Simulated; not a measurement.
# Simulated STM of Fe monolayer on Os(0001), started antiferromagnetic, part 3 of 3

What would an STM show on Fe monolayer on Os(0001), started antiferromagnetic at several biases?

Plane-wave DFT, PBE, built-in PAW (the session's first sound run).

So far, work function, upper face (eV): step 2 (relaxation) 4.71.

### 3. Images and spectra (continued)

Level of this step: plane-wave DFT, PBE, built-in PAW; Tersoff-Hamann images.

Band density in the ca plane at fractional y = 0.000, with atoms of Os and Fe within 0.2 Å of it.

Ten steps, logarithmic in the rise over the least value, from '0' (0.000 Å⁻³) to '9' (0.059 Å⁻³), each cell a mean:
```
55664011112344442011112588631000000000000000
55542122211234421112212355421000000000000000
34321133321123211123321122221000000000000000
22211234321112211233321111211000000000000000
34321133321123211223321122221000000000000000
55542022211235421112211355421000000000000000
65653011102344442011111589631000000000000000
55664001102444442001111599731000000000000000
56553012112345431111112477531000000000000000
45431123321234321122221233321000000000000000
23211234321122211123321111211000000000000000
23321133321122211233321111211000000000000000
45431123211234321122221233321000000000000000
56552012111345432111111477531000000000000000
65664001102444442001111599731000000000000000
```
Columns run along c (16.0 Å, from fractional 0.31 to 0.94 of the cell), rows up along a (5.5 Å). Atoms in or near the plane, at fractional coordinates: Os at (0.33, 0.00), Os at (0.33, 0.50), Os at (0.50, 0.00), Os at (0.50, 0.50), Fe at (0.67, 0.00), Fe at (0.67, 0.50).

Band density in the ca plane at fractional y = 0.000, with atoms of Os and Fe within 0.2 Å of it.

Ten steps, logarithmic in the rise over the least value, from '0' (0.00 × 1e-1 Å⁻³) to '9' (7.79 × 1e-1 Å⁻³), each cell a mean:
```
55553001101344431011112588631100000000000000
44432112211234421122222355421100000000000000
23221123321122211133322222221100000000000000
22211233321112111133322112221100000000000000
23221123221123211123321122221100000000000000
44432112111234421111111345421100000000000000
55553001101344431001111589631100000000000000
55553001001344432000012599731100000000000000
45542011111244431111112577531100000000000000
34321122221233321123222233321100000000000000
22211233321112211133322222221100000000000000
22211133321112211123322112221100000000000000
34321122211233321122211233321100000000000000
45542011111344431111111467531100000000000000
55553001001344432000012599731100000000000000
```
Columns run along c (16.0 Å, from fractional 0.31 to 0.94 of the cell), rows up along a (5.5 Å). Atoms in or near the plane, at fractional coordinates: Os at (0.33, 0.00), Os at (0.33, 0.50), Os at (0.50, 0.00), Os at (0.50, 0.50), Fe at (0.67, 0.00), Fe at (0.67, 0.50).

By hand: a state at energy E under a flat barrier decays with κ = 0.512 √(barrier in eV) Å⁻¹. For the window at +0.05 V the mean barrier is 4.69 − (+0.03) = 4.67 eV, so κ = 1.11 Å⁻¹ for states at the zone centre; the fit gives 1.29 Å⁻¹. It is larger, as for states with momentum along the surface, which decay faster.

Over the biases and setpoints the corrugation runs from 0.0060 to 0.084 Å.

### 4. Varying the input

A run with a changed input: it repeats the earlier run that gave the images with kpoints.mp_grid.grid from [12, 24, 1] to [3, 6, 1]; its output block differs too.

File input.yaml:

```yaml
crystal:
  lattice:
    - [5.48, 0.0, 0.0]
    - [1.37, 2.3729096064, 0.0]
    - [0.0, 0.0, 25.5447585]
  atoms:
    - { symbol: Os, position: [0.0, 0.0, 0.3327492801] }
    - { symbol: Os, position: [0.5, 0.0, 0.3327492801] }
    - { symbol: Os, position: [0.33333333, 0.66666667, 0.4174331889] }
    - { symbol: Os, position: [0.83333333, 0.66666667, 0.4174331889] }
    - { symbol: Os, position: [0.0001817838, -0.0001817838, 0.5024438991] }
    - { symbol: Os, position: [0.5001817806, -0.0001817806, 0.5024438992] }
    - { symbol: Os, position: [0.3322409748, 0.6677590252, 0.5882965166] }
    - { symbol: Os, position: [0.8322409949, 0.6677590051, 0.5882965193] }
    - { symbol: Fe, position: [-0.0020154175, 0.0020154175, 0.6661706228], spin: 3.0 }
    - { symbol: Fe, position: [0.4979845802, 0.0020154198, 0.6661706125], spin: -3.0 }
magnetization:
  spin_polarized: true
kpoints:
  mp_grid: { grid: [3, 6, 1] }
hamiltonian:
  xc: pbe
scf:
  occupations: { method: fermi_dirac, width: 0.05 }
  convergence: { dr2_threshold: 1.0e-09 }
  n_extra_bands: 22
efield:
  axis: 3
  dipole_correction: true
  ramp_position: 0.97
  ramp_width: 0.06
output:
  band_densities: [{ e_range: [-0.4, 0] }, { e_range: [0, 0.4] }]
  write_potential: true
  write_density: true
  volumetric_format: npy
```

Command:

```console
$ dft run input.yaml --threads 4 --pin off --max-ram 6144MiB --backend cpu --events-out ev --progress --plain --runs-dir out
```

Numbers of over 12 decimals in the logs are rounded to 6 here.

The program printed:

```text
[...]
Crystal: 10 atoms, lattice volume = 332.172 Å³
Basis set: ecut = 420 eV, 6471 PW (Γ)
Bands: 102, of which v1, the nominal top of the filled ones, is band 80 counted from 1 (79 counted from 0)
Symmetry: 2 space group operations
k-points: 8 of 18 (time reversal used)
[...]
Starting moments: Σ|m| = 6 μB on 2 of 10 sites
[...]
SCF iter   1: F=—  HF=-100034.116301 eV  |F-HF|=—  |Δ(HF+E_count)|=         —  Δρ=2.12e-2 (↑2.12e-2 ↓2.12e-2)  dr2=1.95e1  dr2_m=9.36e-2  M=0.005 μB ∫|m|=6.107 μB  β_m=0.30  ethr=3.10e-3  p=-0.000 e·Å  D=-1.34e-6 V/Å  ΔV_dip=0.00 eV  dr2_dipole=2.36e0  V_vac-E_F(+/−)=6.70/6.70 eV  ⟨swp⟩=7.8  Hψ=7120  notcnv=0  defer=29
[...]
SCF iter  16: F=-100032.534527 eV  HF=-100032.534527 eV  |F-HF|=0.00e0  |Δ(HF+E_count)|=  5.82e-10  Δρ=2.65e-7 (↑1.96e-7 ↓2.65e-7)  dr2=3.04e-10  dr2_m=1.21e-10  M=-0.000 μB ∫|m|=5.861 μB  ethr=1.00e-12  p=0.037 e·Å  D=2.00e-2 V/Å  ΔV_dip=-0.51 eV  dr2_dipole=5.81e-11  V_vac-E_F(+/−)=4.64/5.15 eV  ⟨swp⟩=11.4  Hψ=6747  notcnv=0
SCF 1 converged in 16 iterations: F = -100032.534527 eV  dr2 = 3.04e-10
[...]
SCF converged after 16 iterations
Magnetization: -0.0000 μB (80.0000 up, 80.0000 down)
Absolute magnetization: 5.8734 μB (∫|ρ↑−ρ↓|, with the PAW one-centre terms)
[...]
Per-site moments (μB) at R_I (Å): [(0.034509, 1.105477), (-0.034509, 1.105477), (0.034681, 1.105477), (-0.034682, 1.105477), (0.052330, 1.108049), (-0.052330, 1.108049), (0.012161, 1.047850), (-0.012161, 1.047851), (2.507000, 1.047851), (-2.507003, 1.047850)]
Free energy (F): -100032.534527 eV
[...]
Internal energy: -100032.448587 eV  (E = F + TS)
E sigma→0 (E₀):  -100032.491557 eV
Entropy (-TS):   -0.085940 eV (-8.594 meV/atom)
Fermi energy:    7.303469 eV
Dipole field:    D = 0.019952 V/Å  (p = 0.036627 e·Å, saw-weighted, corrected)
Work function:   Φ+ = 4.6354 eV   Φ− = 5.1451 eV
[...]
--- Band table (eV; the first three rows and the last of 16) ---
  k-point 0 ↑: bands = [... 76 lower, 6.6859, 6.8423, 6.9436, 7.1680, 7.4820, 7.5909, 7.6063, 7.7939, ... 18 higher]
  k-point 1 ↑: bands = [... 76 lower, 5.9584, 6.2029, 6.3151, 6.5708, 6.7560, 7.0061, 7.3559, 7.5094, ... 18 higher]
  k-point 2 ↑: bands = [... 76 lower, 6.9038, 7.2338, 7.3455, 7.4135, 7.6117, 7.6597, 7.7619, 8.1435, ... 18 higher]
  k-point 7 ↓: bands = [... 76 lower, 6.2718, 6.4673, 6.5171, 6.7273, 6.9193, 7.0942, 7.3904, 7.4914, ... 18 higher]
--- Band densities, each state counted as filled ---
  window                                       electrons  max residual (eV)  cut levels
  e_range: [-0.4, 0]                 1.000000 + 1.000000             2.2e-6           0
  e_range: [0, 0.4]                  3.111111 + 3.111111             9.5e-6           0
```

It took 21 s on 4 threads of Intel Xeon Platinum 8375C at 2.90GHz (Ice Lake), shared host; peak memory 1.4 GiB; 78 s of CPU time.

| quantity | this run | earlier run | difference |
| --- | --- | --- | --- |
| work function, upper face (eV) | 4.635 | 4.695 | -0.060 |
| work function, lower face (eV) | 5.145 | 5.349 | -0.20 |
| dipole along the normal (e·Å) | 0.03663 | 0.04699 | -0.010 |
| decay constant at -0.4 V (Å⁻¹) | 1.162 | 1.121 | 0.041 |
| corrugation at -0.4 V, setpoint from 3.5 Å (Å) | 0.02697 | 0.007366 | 0.020 |
| corrugation at -0.4 V, setpoint from 3.5 Å, polarised tip (Å) | 0.07458 | 0.09862 | -0.024 |
| decay constant at +0.4 V (Å⁻¹) | 1.026 | 1.075 | -0.048 |
| corrugation at +0.4 V, setpoint from 3.5 Å (Å) | 0.008526 | 0.01602 | -0.0075 |

What moves beyond 0.01 in its unit (for the dipole 0.5 % and 5e-5 e·Å, for corrugations under 0.1 Å a tenth of their size): dipole along the normal (-0.0104 e·Å), work function, lower face (-0.204 eV), corrugation at -0.4 V, setpoint from 3.5 Å (+0.0196 Å), work function, upper face (-0.0596 eV) and decay constant at +0.4 V (-0.0483 Å⁻¹), among others.

The change shows in the results, which are not taken further.

### 5. A changed input

Another changed input: it repeats the earlier run that gave the images with efield.dipole_correction from true to false and efield.amplitude to 0.1; its output block differs too.

Edit input.yaml of step 4 so:

```diff
@@ -19,3 +19,3 @@
 kpoints:
-  mp_grid: { grid: [3, 6, 1] }
+  mp_grid: { grid: [12, 24, 1] }
 hamiltonian:
@@ -28,5 +28,6 @@
   axis: 3
-  dipole_correction: true
+  dipole_correction: false
   ramp_position: 0.97
   ramp_width: 0.06
+  amplitude: 0.1
 output:
```

The program printed:

```text
[...]
Crystal: 10 atoms, lattice volume = 332.172 Å³
Basis set: ecut = 420 eV, 6471 PW (Γ)
Bands: 102, of which v1, the nominal top of the filled ones, is band 80 counted from 1 (79 counted from 0)
Symmetry: 2 space group operations
k-points: 85 of 288 (time reversal used)
[...]
Starting moments: Σ|m| = 6 μB on 2 of 10 sites
[...]
SCF iter   1: F=—  HF=-100034.674248 eV  |F-HF|=—  |Δ(HF+E_count)|=         —  Δρ=2.27e-2 (↑2.27e-2 ↓2.27e-2)  dr2=2.64e1  dr2_m=1.86e-1  M=0.000 μB ∫|m|=6.439 μB  β_m=0.30  ethr=3.10e-3  p=-0.000 e·Å  V_vac-E_F(+/−)=7.99/5.66 eV  ⟨swp⟩=8.1  Hψ=77579  notcnv=0  defer=445
[...]
SCF iter  17: F=-100032.577101 eV  HF=-100032.577101 eV  |F-HF|=9.02e-10  |Δ(HF+E_count)|=  1.02e-10  Δρ=1.36e-7 (↑1.36e-7 ↓1.31e-7)  dr2=6.03e-10  dr2_m=1.33e-11  M=0.000 μB ∫|m|=5.929 μB  ethr=1.00e-12  p=0.254 e·Å  V_vac-E_F(+/−)=5.95/3.93 eV  ⟨swp⟩=12.5  Hψ=62000  notcnv=0
SCF 1 converged in 17 iterations: F = -100032.577101 eV  dr2 = 6.03e-10
[...]
SCF converged after 17 iterations
Magnetization: 0.0000 μB (80.0000 up, 80.0000 down)
Absolute magnetization: 5.9410 μB (∫|ρ↑−ρ↓|, with the PAW one-centre terms)
[...]
Per-site moments (μB) at R_I (Å): [(0.048140, 1.105477), (-0.048140, 1.105477), (0.035139, 1.105477), (-0.035139, 1.105477), (0.047957, 1.108049), (-0.047957, 1.108049), (0.021252, 1.047850), (-0.021252, 1.047851), (2.515543, 1.047851), (-2.515543, 1.047850)]
Free energy (F): -100032.577101 eV
[...]
Internal energy: -100032.504822 eV  (E = F + TS)
E sigma→0 (E₀):  -100032.540961 eV
Entropy (-TS):   -0.072279 eV (-7.228 meV/atom)
Fermi energy:    7.152400 eV
Dipole field:    D = 0.138109 V/Å  (p = 0.253528 e·Å, saw-weighted)
Work function:   not extracted (applied field tilts the vacuum); planar V_es + V_field profile in the machine report
[...]
--- Band table (eV; the first three rows and the last of 170) ---
  k-point 0 ↑: bands = [... 76 lower, 6.6518, 6.8376, 6.9291, 7.0986, 7.4662, 7.5924, 7.6059, 7.8032, ... 18 higher]
  k-point 1 ↑: bands = [... 76 lower, 6.5948, 6.7447, 6.9202, 7.0782, 7.2843, 7.3535, 7.5943, 7.7089, ... 18 higher]
  k-point 2 ↑: bands = [... 76 lower, 6.4630, 6.5308, 6.8587, 6.8984, 7.0270, 7.0971, 7.2810, 7.6747, ... 18 higher]
  k-point 84 ↓: bands = [... 76 lower, 6.3189, 7.1807, 7.3271, 7.3379, 7.3920, 7.6452, 8.0647, 8.5821, ... 18 higher]
--- Band densities, each state counted as filled ---
  window                                       electrons  max residual (eV)  cut levels
  e_range: [-0.4, 0]                 1.777778 + 1.777778             3.7e-6           0
  e_range: [0, 0.4]                  1.944444 + 1.944444             1.2e-5           0
```

The job ended after 3.8 min (4 threads; peak memory 5.3 GiB).

| quantity | this run | earlier run | difference |
| --- | --- | --- | --- |
| dipole along the normal (e·Å) | 0.2535 | 0.04699 | 0.21 |
| decay constant at -0.4 V (Å⁻¹) | 1.203 | 1.121 | 0.082 |
| corrugation at -0.4 V, setpoint from 3.5 Å (Å) | 0.008673 | 0.007366 | 0.0013 |
| corrugation at -0.4 V, setpoint from 3.5 Å, polarised tip (Å) | 0.1003 | 0.09862 | 0.0016 |
| decay constant at +0.4 V (Å⁻¹) | 1.155 | 1.075 | 0.080 |
| corrugation at +0.4 V, setpoint from 3.5 Å (Å) | 0.01658 | 0.01602 | 5.6e-4 |

The applied field differs between the two, so the dipoles differ in any case.

With the dipole correction off, the periodic images add a field of their own to the typed one.

Besides the dipole, what moves beyond 0.01 in its unit (for the dipole 0.5 % and 5e-5 e·Å, for corrugations under 0.1 Å a tenth of their size): decay constant at -0.4 V (+0.082 Å⁻¹) and decay constant at +0.4 V (+0.0801 Å⁻¹).

These numbers are not those of the isolated slab.

### 6. Summary of results

| Property | Result |
| --- | --- |
| work function | 4.69 eV |
| filled states, sample bias -0.05 V, setpoint the mean density at 3.5 Å | corrugation 0.055 Å, highest 1.6 Å off the nearest upper atom (Fe) |
| filled states, sample bias -0.4 V, setpoint the mean density at 3.5 Å | corrugation 0.0074 Å, too flat to name a site |
| filled states, sample bias -1.2 V, setpoint the mean density at 3.5 Å | corrugation 0.0060 Å, too flat to name a site |
| empty states, sample bias +0.05 V, setpoint the mean density at 3.5 Å | corrugation 0.084 Å, highest over Os |
| empty states, sample bias +0.4 V, setpoint the mean density at 3.5 Å | corrugation 0.016 Å, highest over Os |
| empty states, sample bias +1.2 V, setpoint the mean density at 3.5 Å | corrugation 0.015 Å, highest over Fe |

In words: The bright spots lie over a site between the upper atoms in the filled states and over Os or, by bias and height, over Fe in the empty states, with corrugations from 0.0060 to 0.084 Å. Between 3 and 5 Å the density falls as exp(−2κz) with κ from 1.04 to 1.37 Å⁻¹, so the current drops by a factor of 8.0 to 15 per ångström. A spin-polarised tip changes the corrugation; over all biases run the largest change is from 0.055 to 0.20 Å. Atoms of opposite moment, alike to a plain tip, then look different. Windows of 0.1 eV or less hold few states of the mesh, so their images are sensitive to sampling. The Tersoff-Hamann model takes an s-wave tip and leaves out forces between tip and sample. The in-plane cell was held at the value typed in, not relaxed. The magnetic order is the one reached from the typed start; other orders were not compared. Spin-orbit coupling is left out, which matters for the bands of elements this heavy.

[Logs are printed without paths, hosts, clocks, repeated set-up lines and the standing remarks that a program may print on its own settings, such as how far it seeks lower states.]

[Hosts, paths, dates, database ids (printed as entryN), source tags and the programs' standing remarks are cut or masked in the printed files.]
